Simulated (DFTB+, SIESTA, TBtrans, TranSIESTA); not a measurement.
## Green-function transport: butadienedithiolate between two C chains

A study of how the conductance of butadienedithiolate between two C chains changes with the level of theory. The current runs along the third cell vector; the first and last atoms are layers of the leads.

Method: PBE, numerical atomic orbitals (DZP), PseudoDojo norm-conserving files converted to PSML; other levels are named step by step, in the first sound run; inputs show where later runs differ, in SIESTA 5.4.2, TranSIESTA 5.4.2, TBtrans 5.4.2, DFTB+ 25.1 with libNEGF and DFTB+ 25.1.

Report form: the programs' logs are mostly left out.

### Step 1. Starting point

The cell holds 26 atoms: 20 C, 2 S and 4 H. Cell: a = 10.736 Å, b = 9.000 Å, c = 28.089 Å, α = 90.0°, β = 90.0°, γ = 90.0°. Regions: left electrode layer, 6 atoms (6 C); scattering region, 14 atoms (8 C, 2 S and 4 H); right electrode layer, 6 atoms (6 C). Vacuum lies along a and b. The structure's axis is c.

Coordinates:

```xyz
26
Lattice="10.7358 0.0000 0.0000 0.0000 9.0000 0.0000 0.0000 0.0000 28.0891" Properties=species:S:1:pos:R:3
C     5.3679    4.5000    0.6400
C     5.3679    4.5000    1.9200
C     5.3679    4.5000    3.2000
C     5.3679    4.5000    4.4800
C     5.3679    4.5000    5.7600
C     5.3679    4.5000    7.0400
C     5.3679    4.5000    8.3200
C     5.3679    4.5000    9.6000
S     4.1816    4.5000   10.8865
C     4.2145    4.5000   12.6159
H     6.3164    4.5000   12.8112
H     3.2500    4.5000   13.1160
C     5.3548    4.5000   13.3204
C     5.3810    4.5000   14.7686
H     7.4858    4.5000   14.9731
H     4.4194    4.5000   15.2778
C     6.5213    4.5000   15.4732
S     6.5542    4.5000   17.2025
C     5.3679    4.5000   18.4891
C     5.3679    4.5000   19.7691
C     5.3679    4.5000   21.0491
C     5.3679    4.5000   22.3291
C     5.3679    4.5000   23.6091
C     5.3679    4.5000   24.8891
C     5.3679    4.5000   26.1691
C     5.3679    4.5000   27.4491
```

### Step 2. Bulk run of the lead

First the electrode alone: a periodic run of one principal layer, saved for the self-energies. Its Fermi level is the reference for all that follows.

The input, ELEC.fdf:

```
SystemLabel ELEC
NumberOfAtoms 6
NumberOfSpecies 3
%block ChemicalSpeciesLabel
  1 6 C
  2 16 S
  3 1 H
%endblock ChemicalSpeciesLabel
LatticeConstant 1.0 Ang
%block LatticeVectors
  10.735780 0.000000 0.000000
  0.000000 9.000000 0.000000
  0.000000 0.000000 7.680000
%endblock LatticeVectors
AtomicCoordinatesFormat Ang
%block AtomicCoordinatesAndAtomicSpecies
  5.367890 4.500000 0.640000 1
  5.367890 4.500000 1.920000 1
  5.367890 4.500000 3.200000 1
  5.367890 4.500000 4.480000 1
  5.367890 4.500000 5.760000 1
  5.367890 4.500000 7.040000 1
%endblock AtomicCoordinatesAndAtomicSpecies
XC.Functional GGA
XC.Authors PBE
PAO.BasisSize DZP
PAO.EnergyShift 0.01 Ry
PAO.SplitNorm 0.15
Mesh.Cutoff 250 Ry
ElectronicTemperature 300 K
Spin non-polarized
MaxSCFIterations 200
SCF.MustConverge true
SCF.DM.Tolerance 0.0001
SCF.H.Tolerance 0.001 eV
SCF.Mixer.Method Pulay
SCF.Mixer.Weight 0.1
SCF.Mixer.History 10
WriteMullikenPop 1
%block kgrid.MonkhorstPack
  1 0 0 0.0
  0 1 0 0.0
  0 0 40 0.0
%endblock kgrid.MonkhorstPack
Diag.ParallelOverK true
TS.HS.Save true
```

Started as:

```bash
OMP_NUM_THREADS=1 siesta ELEC.fdf > dzp.lead.out
```

Run time: 12 s. Hardware: 1 MPI rank of Intel Xeon 6975P-C (Granite Rapids), shared host; peak memory 0.27 GiB.

Numbers from this step:

```yaml
free_energy: -974.2668 eV
fermi_energy: -4.835 eV
orbitals: 78
largest_coupling_past_the_next_principal_layer: 0 eV
```

SIESTA lists orbital radii in bohr. The longest on the lead's atoms, 5.44 bohr, is 2.88 Å, so two such orbitals overlap up to 5.75 Å; the nearest atoms of layers two apart are 8.96 Å apart. The projectors of the pseudopotentials let the Hamiltonian reach a little farther than the overlap.

The open system couples each principal layer to its neighbours alone. The stored Hamiltonian has no element past the next layer.

### Step 3. Self-consistent junction, 0 V, case PBE, DZP

This step: PBE, numerical atomic orbitals (DZP), PseudoDojo norm-conserving files converted to PSML; open system by non-equilibrium Green functions (TranSIESTA 5.4.2).

Now the junction itself. A periodic cycle gives a start, then the density is found from Green functions with open boundaries, summed on a complex contour that starts below the deepest valence shell.

The input, DEV.fdf:

```
SystemLabel DEV
NumberOfAtoms 26
NumberOfSpecies 3
%block ChemicalSpeciesLabel
  1 6 C
  2 16 S
  3 1 H
%endblock ChemicalSpeciesLabel
LatticeConstant 1.0 Ang
%block LatticeVectors
  10.735780 0.000000 0.000000
  0.000000 9.000000 0.000000
  0.000000 0.000000 28.089054
%endblock LatticeVectors
AtomicCoordinatesFormat Ang
%block AtomicCoordinatesAndAtomicSpecies
  5.367890 4.500000 0.640000 1
  5.367890 4.500000 1.920000 1
  5.367890 4.500000 3.200000 1
  5.367890 4.500000 4.480000 1
  5.367890 4.500000 5.760000 1
  5.367890 4.500000 7.040000 1
  5.367890 4.500000 8.320000 1
  5.367890 4.500000 9.600000 1
  4.181592 4.499996 10.886544 2
  4.214478 4.499996 12.615867 1
  6.316402 4.499999 12.811223 3
  3.250003 4.499993 13.115964 3
  5.354812 4.499998 13.320422 1
  5.380971 4.499998 14.768632 1
  7.485780 4.499994 14.973092 3
  4.419381 4.500001 15.277831 3
  6.521305 4.499996 15.473188 1
  6.554191 4.499996 17.202511 2
  5.367890 4.500000 18.489054 1
  5.367890 4.500000 19.769054 1
  5.367890 4.500000 21.049054 1
  5.367890 4.500000 22.329054 1
  5.367890 4.500000 23.609054 1
  5.367890 4.500000 24.889054 1
  5.367890 4.500000 26.169054 1
  5.367890 4.500000 27.449054 1
%endblock AtomicCoordinatesAndAtomicSpecies
XC.Functional GGA
XC.Authors PBE
PAO.BasisSize DZP
PAO.EnergyShift 0.01 Ry
PAO.SplitNorm 0.15
Mesh.Cutoff 250 Ry
ElectronicTemperature 300 K
Spin non-polarized
MaxSCFIterations 200
SCF.MustConverge true
SCF.DM.Tolerance 0.002
SCF.H.Tolerance 0.03 eV
TS.SCF.DM.Tolerance 0.0001
TS.SCF.H.Tolerance 2.205e-04 Ry
SCF.Mixer.Method Pulay
SCF.Mixer.Weight 0.1
SCF.Mixer.History 10
WriteMullikenPop 1
%block kgrid.MonkhorstPack
  1 0 0 0.0
  0 1 0 0.0
  0 0 6 0.0
%endblock kgrid.MonkhorstPack
%block TS.Elecs
  Left
  Right
%endblock TS.Elecs
%block TS.Elec.Left
  HS ELEC.TSHS
  chemical-potential Left
  semi-inf-direction -A3
  electrode-position 1
  bulk true
  Eta 0.0001 eV
  Out-of-core true
  tbt.Out-of-core false
%endblock TS.Elec.Left
%block TS.Elec.Right
  HS ELEC.TSHS
  chemical-potential Right
  semi-inf-direction +A3
  electrode-position end -1
  bulk true
  Eta 0.0001 eV
  Out-of-core true
  tbt.Out-of-core false
%endblock TS.Elec.Right
%block TS.ChemPots
  Left
  Right
%endblock TS.ChemPots
%block TS.ChemPot.Left
  mu V/2
  contour.eq
    begin
      C-Left
      T-Left
    end
%endblock TS.ChemPot.Left
%block TS.Contour.C-Left
  part circle
  from -40.0 eV + V/2 to -10 kT + V/2
  points 25
  method g-legendre
%endblock TS.Contour.C-Left
%block TS.Contour.T-Left
  part tail
  from prev to inf
  points 10
  method g-fermi
%endblock TS.Contour.T-Left
%block TS.ChemPot.Right
  mu -V/2
  contour.eq
    begin
      C-Right
      T-Right
    end
%endblock TS.ChemPot.Right
%block TS.Contour.C-Right
  part circle
  from -40.0 eV - V/2 to -10 kT - V/2
  points 25
  method g-legendre
%endblock TS.Contour.C-Right
%block TS.Contour.T-Right
  part tail
  from prev to inf
  points 10
  method g-fermi
%endblock TS.Contour.T-Right
TS.Elecs.Neglect.Principal true
TS.Contours.Eq.Pole 2.5 eV
%block TS.Contours.nEq
  neq
%endblock TS.Contours.nEq
%block TS.Contour.nEq.neq
  part line
  from -|V|/2 - 5 kT to |V|/2 + 5 kT
  delta 0.02 eV
  method mid-rule
%endblock TS.Contour.nEq.neq
Diag.ParallelOverK true
SaveElectrostaticPotential true
DM.UseSaveDM true
SolutionMethod transiesta
TS.Voltage 0 eV
TS.SCF.dQ.Converge false
TS.Contours.nEq.Eta 0.005 eV
```

Started as:

```bash
OMP_NUM_THREADS=1 siesta DEV.fdf > dzp.scf0.out
```

The job ended after 69 s (1 MPI rank; peak memory 0.55 GiB).

This step gave:

| Item | Value |
| --- | --- |
| orbitals | 306 |
| excess charge of the open region | 0.0335 e |

The open region is not held to a fixed charge; it ends 0.034 electron over neutrality, which can shift levels. The largest force on an atom between the electrode layers and over 3 Å from them is 3.9 eV/Å, so this geometry lies far from its minimum at this level.

### Step 4. T(E) at 0 V, case PBE, DZP

This step: PBE, numerical atomic orbitals (DZP), PseudoDojo norm-conserving files converted to PSML; open system by non-equilibrium Green functions (TBtrans 5.4.2).

T(E) comes from the Green function of the saved Hamiltonian with both leads attached, energy by energy.

The input, TBT.fdf:

```
TS.Voltage 0 eV
%block TBT.k
  1 0 0 0.0
  0 1 0 0.0
  0 0 1 0.0
%endblock TBT.k
%block TBT.Contour.line
  from -2.0125 eV to 2.0125 eV
  delta 0.025 eV
  method mid-rule
%endblock TBT.Contour.line
TBT.T.Bulk true
TBT.DOS.Gf true
TBT.T.Eig 3
TBT.Elecs.Eta 0.0001 eV
TBT.DOS.A true
TBT.Current.Orb true
%include DEV.fdf
```

Started as:

```bash
OMP_NUM_THREADS=1 tbtrans TBT.fdf > dzp.tbt0.out
```

Wall time 8.6 s (1 MPI rank); peak memory 0.18 GiB.

This step gave:

* transmission at the Fermi level: 0.3412
* open channels of the lead: 2.000
* conductance: 0.3419 G₀
* thermopower: 5.803 μV/K

One spin. Table of transmission by energy, zero at the Fermi level:

energy (eV), transmission and a bar from the least value:
```
   -2.000       0.97 ###########################
   -1.900       0.97 ###########################
   -1.800       0.98 ###########################
   -1.700       0.99 ############################
   -1.600       1.00 ############################
   -1.500       1.01 ############################
   -1.425       1.01 ############################
   -1.400       1.01 ############################
   -1.300       1.00 ############################
   -1.200       0.98 ###########################
   -1.100       0.95 ##########################
   -1.000       0.90 ########################
   -0.900       0.83 ######################
   -0.800       0.76 ###################
   -0.700       0.69 ################
   -0.600       0.62 ##############
   -0.500       0.56 ###########
   -0.400       0.50 #########
   -0.300       0.45 #######
   -0.200       0.41 ######
   -0.100       0.37 ####
    0.000       0.34 ###
    0.100       0.32 ##
    0.200       0.30 #
    0.300       0.28 #
    0.400       0.27 
    0.500       0.26 
    0.600       0.26 
    0.700       0.26 
    0.800       0.26 
    0.900       0.27 
    1.000       0.28 #
    1.100       0.30 ##
    1.200       0.32 ##
    1.300       0.36 ####
    1.400       0.40 #####
    1.500       0.46 #######
    1.600       0.53 ##########
    1.700       0.63 ##############
    1.800       0.76 ###################
    1.900       0.93 ##########################
    2.000       1.05 ##############################
```

Mulliken DOS an atom, one spin over height of the atomic layer and energy from the Fermi level.

Ten even steps from '_' (0.01 states/eV) to '@' (0.94 states/eV), each cell a mean:
```
..++@@::....::@@++..
..::--________--::..
__::..________..::__
__....________....__
__..____________..__
__..____________..__
__..____________..__
__..____________..__
__..____________..__
__..____________..__
__..____________..__
__....________....__
__....________....__
__....________....__
__....________....__
__....________....__
__....________....__
__....________....__
__....________....__
__....________....__
__....________....__
......________......
```
Columns: height of the atomic layer (Å) from 8.32 to 19.8 (not evenly spaced); rows upwards: energy from the Fermi level (eV) from -2 to 2.

One spin. The open channels of the lead stays at 2.00 for energy from -2 to 2 eV.

One spin; device region. Table of density of states, device by energy, zero at the Fermi level; read off at these points:

energy (eV), density of states, device (states/eV) and a bar from the least value:
```
     -2.0       1.21 ###
     -1.8       1.17 ###
     -1.6       1.16 ###
     -1.4       1.16 ###
     -1.2       1.15 ###
     -1.0       1.12 ##
     -0.8       1.06 ##
     -0.6       0.98 ##
     -0.4       0.90 #
     -0.2       0.83 #
      0.0       0.78 
      0.2       0.74 
      0.4       0.71 
      0.6       0.70 
      0.8       0.72 
      1.0       0.75 
      1.2       0.83 #
      1.4       0.99 ##
      1.6       1.38 ####
      1.8       2.68 ###########
      2.0       5.92 ##############################
```

Eigenchannel transmission against energy, zero at the Fermi level:

```tsv
energy (eV)	channel 1	channel 2
-2.000	0.953	0.0199
-1.900	0.956	0.0177
-1.800	0.964	0.0158
-1.700	0.974	0.0142
-1.600	0.986	0.0127
-1.500	0.996	0.0114
-1.400	1.000	0.0103
-1.300	0.994	0.00926
-1.200	0.974	0.00835
-1.100	0.939	0.00754
-1.000	0.889	0.00681
-0.900	0.828	0.00616
-0.800	0.759	0.00557
-0.700	0.687	0.00504
-0.600	0.618	0.00456
-0.500	0.554	0.00412
-0.400	0.497	0.00372
-0.300	0.447	0.00336
-0.200	0.404	0.00303
-0.100	0.368	0.00273
0.000	0.339	0.00245
0.100	0.315	0.00219
0.200	0.296	0.00195
0.300	0.281	0.00172
0.400	0.270	0.00151
0.500	0.263	0.00131
0.600	0.259	0.00111
0.700	0.259	9.3e-4
0.800	0.263	7.4e-4
0.900	0.270	5.7e-4
1.000	0.282	4.0e-4
1.100	0.300	2.3e-4
1.200	0.324	9.3e-5
1.300	0.357	6.2e-6
1.400	0.400	5.1e-5
1.500	0.457	4.4e-4
1.600	0.530	0.00182
1.700	0.624	0.00638
1.800	0.736	0.0228
1.900	0.857	0.0772
2.000	0.959	0.0924
```

The conductance is 0.342 G0. At the Fermi level one eigenchannel carries it, with T = 0.34. By hand: With G0 = 2e²/h = 77.48 µS, G = 0.342 × 77.48 µS = 26.5 µS, a resistance of 37.8 kΩ. Mott's formula S = −(π²k²T/3e) d ln T/dE has the factor 7.33 µV/K × eV at 300 K; T(−0.05 eV) = 0.3554 and T(+0.05 eV) = 0.3284 give a slope of -0.790 per eV and S ≈ 5.79 µV/K, against 5.80 from the full integral. The shot noise follows from the channels: F = ΣT(1 − T)/ΣT = 0.226 / 0.341 = 0.66.

### Step 5. The open system under bias, bias 0.5 V

This step: PBE, numerical atomic orbitals (DZP), PseudoDojo norm-conserving files converted to PSML; open system by non-equilibrium Green functions (TranSIESTA 5.4.2).

The lower lead's level is set to +0.25 eV and the upper one's to -0.25 eV. The run starts from the density of the voltage before, since a large jump in bias often fails to converge.

DEV.fdf, as its differences from that of step 3:

```diff
@@ -51,3 +51,3 @@
 Spin non-polarized
-MaxSCFIterations 200
+MaxSCFIterations 120
 SCF.MustConverge true
@@ -56,6 +56,6 @@
 TS.SCF.DM.Tolerance 0.0001
-TS.SCF.H.Tolerance 2.205e-04 Ry
+TS.SCF.H.Tolerance 3.675e-04 Ry
 SCF.Mixer.Method Pulay
 SCF.Mixer.Weight 0.1
-SCF.Mixer.History 10
+SCF.Mixer.History 4
 WriteMullikenPop 1
@@ -149,3 +149,3 @@
 SolutionMethod transiesta
-TS.Voltage 0 eV
+TS.Voltage 0.5 eV
 TS.SCF.dQ.Converge false
```

Started as:

```bash
OMP_NUM_THREADS=1 siesta DEV.fdf > dzp.scf0.5.out
```

Elapsed: 66 s, on 1 MPI rank; peak memory 0.55 GiB.

This step gave:

```yaml
excess_charge_of_the_open_region: 0.0329 e
```

Electrostatic, mean over the points within 1.5 Å of the atoms' projections. Potential energy less that at 0 V, bias 0.5 V against z:

```tsv
z (Å)	potential energy less that at 0 V, bias 0.5 V (eV)
0	0.250
1	0.242
2	0.234
3	0.227
4	0.221
5	0.216
6	0.216
7	0.220
8	0.197
9	0.179
10	0.151
11	0.125
12	0.0755
13	0.0331
14	-0.00325
15	-0.0458
16	-0.0806
17	-0.134
18	-0.155
19	-0.184
20	-0.199
21	-0.222
22	-0.219
23	-0.218
24	-0.222
25	-0.229
26	-0.236
27	-0.243
```

The open region is not held to a fixed charge; it ends 0.033 electron over neutrality, which can shift levels.

### Step 6. Transmission and current under bias, case PBE, DZP, bias 0.5 V

This step: PBE, numerical atomic orbitals (DZP), PseudoDojo norm-conserving files converted to PSML; open system by non-equilibrium Green functions (TBtrans 5.4.2).

The transmission is formed anew from the Hamiltonian under bias, and the current is its integral weighted by the difference of the leads' Fermi functions.

TBT.fdf, as its differences from that of step 4:

```diff
@@ -1,2 +1,2 @@
-TS.Voltage 0 eV
+TS.Voltage 0.5 eV
 %block TBT.k
```

Started as:

```bash
OMP_NUM_THREADS=1 tbtrans TBT.fdf > dzp.tbt0.5.out
```

Wall time 9.1 s (1 MPI rank); peak memory 0.19 GiB.

Numbers from this step:

| Property | Result |
| --- | --- |
| transmission at the Fermi level | 0.3382 |
| current | 1.33e-5 A, both spins |

One spin; bias 0.5 V. Table of transmission by energy, zero at the mean Fermi level:

```tsv
energy (eV)	transmission
-2.000	0.968
-1.900	0.970
-1.800	0.975
-1.700	0.985
-1.600	0.995
-1.500	1.00
-1.425	1.01
-1.400	1.01
-1.300	0.999
-1.200	0.978
-1.100	0.941
-1.000	0.890
-0.900	0.827
-0.800	0.757
-0.700	0.685
-0.600	0.616
-0.500	0.552
-0.400	0.495
-0.300	0.445
-0.200	0.403
-0.100	0.368
0.000	0.338
0.100	0.314
0.200	0.295
0.300	0.281
0.400	0.270
0.500	0.263
0.600	0.260
0.700	0.260
0.800	0.264
0.900	0.271
1.000	0.284
1.100	0.302
1.200	0.327
1.300	0.360
1.400	0.404
1.500	0.463
1.600	0.540
1.700	0.642
1.800	0.776
1.900	0.916
2.000	1.00
```

The current is 13.3 μA for both spins, so I/V is 0.345 G0. TBtrans prints one spin, half of that. By hand: Landauer's sum over the window from -0.25 to 0.25 eV: T at five even points is 0.423, 0.376, 0.338, 0.309, 0.288, Simpson's rule gives a mean of 0.344, and I ≈ 77.48 µS × 0.344 × 0.5 V = 13.3 μA, with sharp Fermi edges.

### Step 7. The open system under bias, bias 1 V

This step: PBE, numerical atomic orbitals (DZP), PseudoDojo norm-conserving files converted to PSML; open system by non-equilibrium Green functions (TranSIESTA 5.4.2).

The bias moves on to 1 V from the last converged density.

DEV.fdf, as its differences from that of step 5:

```diff
@@ -149,3 +149,3 @@
 SolutionMethod transiesta
-TS.Voltage 0.5 eV
+TS.Voltage 1.0 eV
 TS.SCF.dQ.Converge false
```

Started as:

```bash
OMP_NUM_THREADS=1 siesta DEV.fdf > dzp.scf1.out
```

Elapsed: 39 s, on 1 MPI rank; peak memory 0.55 GiB.

Numbers from this step:

```yaml
excess_charge_of_the_open_region: 0.0311 e
```

Electrostatic, mean over the points within 1.5 Å of the atoms' projections. Potential energy less that at 0 V, bias 1 V against z:

z (Å), potential energy less that at 0 V, bias 1 V (eV) and a bar from the least value:
```
        0      0.500 ##############################
        1      0.484 ##############################
        2      0.468 #############################
        3      0.453 #############################
        4      0.440 ############################
        5      0.430 ############################
        6      0.429 ############################
        7      0.438 ############################
        8      0.390 ###########################
        9      0.350 #########################
       10      0.293 ########################
       11      0.237 ######################
       12      0.141 ###################
       13      0.054 ################
       14     -0.016 ##############
       15     -0.102 ############
       16     -0.169 ##########
       17     -0.275 ######
       18     -0.315 #####
       19     -0.370 ####
       20     -0.400 ###
       21     -0.444 #
       22     -0.436 ##
       23     -0.436 ##
       24     -0.445 #
       25     -0.457 #
       26     -0.471 
       27     -0.486
```

The open region is not held to a fixed charge; it ends 0.031 electron over neutrality, which can shift levels.

(Part 1 of 3 ends here.)

[Logs are printed without paths, hosts, clocks, repeated set-up lines and the standing remarks that a program may print on its own settings, such as how far it seeks lower states.]

[Hosts, paths, dates, database ids (printed as entryN), source tags and the programs' standing remarks are cut or masked in the printed files.]
